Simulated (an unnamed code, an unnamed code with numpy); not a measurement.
Entries from a set of simulations; values are calculated unless marked as measured.

```xyz
2
Lattice="0.000 3.280 3.280 3.280 0.000 3.280 3.280 3.280 0.000" Properties=species:S:1:pos:R:3 pbc="T T T" subject="CdTe: band edges, effective masses and transport" method="DFT r2SCAN, scalar-relativistic, plane waves, PAW; PAW set soft_1" program="unnamed code and the unnamed code with numpy post-processing" settings_of_one_run="cutoff 500 eV, 6×6×6 k-mesh, fixed occupations, PAW set soft 1" cost="5 runs, 69 s in all on 4 threads of Intel Xeon at 2.50GHz (Skylake/Cascade Lake), shared host (the runs of this entry)" notes="The valence top is 3-fold degenerate, so holes have several branches whose masses depend on direction. Spin–orbit coupling, left out here, would split a branch off, which lowers the hole density of states and the p-type Seebeck coefficient. Semilocal functionals usually give gaps that are too small, and light masses that are too light along with them. Spin–orbit coupling is left out, which can shift and split bands of the heavier elements." gap="1.157 eV, direct" valence_band_maximum="Γ" conduction_band_minimum="Γ" electron_masses_m="0.0891, 0.0891, 0.0891" hole_masses_along_100_from_the_top_branch_down_m="0.545, 0.545, 0.0913" hole_masses_along_111_from_the_top_branch_down_m="1.17, 1.17, 0.0775" seebeck_coefficient_at_300_k_p_type_1e19_cm_minus3_x_y_z="377, 377, 377 µV/K"
Cd    0.000    0.000    0.000
Te    1.640    1.640    1.640
```

```xyz
2
Lattice="0.000 2.722 2.722 2.722 0.000 2.722 2.722 2.722 0.000" Properties=species:S:1:pos:R:3 pbc="T T T" subject="Si: band edges, effective masses and transport" method="DFT r2SCAN, scalar-relativistic, plane waves, PAW; PAW set soft_1" program="unnamed code and the unnamed code with numpy post-processing" settings_of_one_run="cutoff 500 eV, 8×8×8 k-mesh, fixed occupations, PAW set soft 1" cost="7 runs, 23 s in all on 4 threads of Intel Xeon at 2.50GHz (Skylake/Cascade Lake), shared host (the runs of this entry)" notes="At 300 K and 1e18 cm⁻³ the holes give a Lorenz number of 2.15e-8 V²/K², against 1.86e-8 for one parabolic band: non-parabolic or further bands raise it, and so does an edge that the interpolation resolves poorly, so the value is rough. Semilocal functionals usually give gaps that are too small, and light masses that are too light along with them. Without spin–orbit coupling the valence top is threefold; the coupling would split off one band and change the heavy-hole masses." gap="0.771 eV, indirect" valence_band_maximum="Γ" conduction_band_minimum="Γ–X at 0.84" electron_masses_m="0.191, 0.191, 0.934" electron_valleys="6" hole_masses_along_100_from_the_top_branch_down_m="0.252, 0.252, 0.172" hole_masses_along_111_from_the_top_branch_down_m="0.63, 0.63, 0.0947" seebeck_coefficient_at_300_k_n_type_1e19_cm_minus3_x_y_z="-311, -311, -311 µV/K" seebeck_coefficient_at_300_k_p_type_1e19_cm_minus3_x_y_z="323, 323, 323 µV/K"
Si    0.000    0.000    0.000
Si    1.361    1.361    1.361
```

```xyz
2
Lattice="0.000 3.066 3.066 3.066 0.000 3.066 3.066 3.066 0.000" Properties=species:S:1:pos:R:3 pbc="T T T" subject="Band extrema and thermoelectric coefficients of GaSb" method="DFT r2SCAN, scalar-relativistic, plane waves, PAW; PAW set soft_1" program="unnamed code and the unnamed code with numpy post-processing" settings_of_one_run="cutoff 500 eV, 8×8×8 k-mesh, fixed occupations, PAW set soft 1" cost="7 runs, 74 s in all on 4 threads of Intel Xeon at 2.50GHz (Skylake/Cascade Lake), shared host (the runs of this entry)" notes="The valence top is 3-fold degenerate, so holes have several branches whose masses depend on direction. Spin–orbit coupling, left out here, would split a branch off, which lowers the hole density of states and the p-type Seebeck coefficient. At 300 K and 1e18 cm⁻³ the holes give a Lorenz number of 2.30e-8 V²/K², against 1.86e-8 for one parabolic band: non-parabolic or further bands raise it, and so does an edge that the interpolation resolves poorly, so the value is rough. Semilocal functionals usually give gaps that are too small, and light masses that are too light along with them. Spin–orbit coupling is left out, which can shift and split bands of the heavier elements." gap="0.416 eV, direct" valence_band_maximum="Γ" conduction_band_minimum="Γ" electron_masses_m="0.0229, 0.0229, 0.0229" hole_masses_along_100_from_the_top_branch_down_m="0.261, 0.261, 0.0225" hole_masses_along_111_from_the_top_branch_down_m="0.606, 0.606, 0.0206" seebeck_coefficient_at_300_k_p_type_1e19_cm_minus3_x_y_z="301, 301, 301 µV/K"
Ga    0.000    0.000    0.000
Sb    1.533    1.533    1.533
```

[Launcher and loader lines and one remark on files are left out of these logs.]

[Logs are printed without paths, hosts, clocks, repeated set-up lines and the standing remarks that a program may print on its own settings, such as how far it seeks lower states.]

[Hosts, paths, dates, database ids (printed as entryN), source tags and the programs' standing remarks are cut or masked in the printed files.]
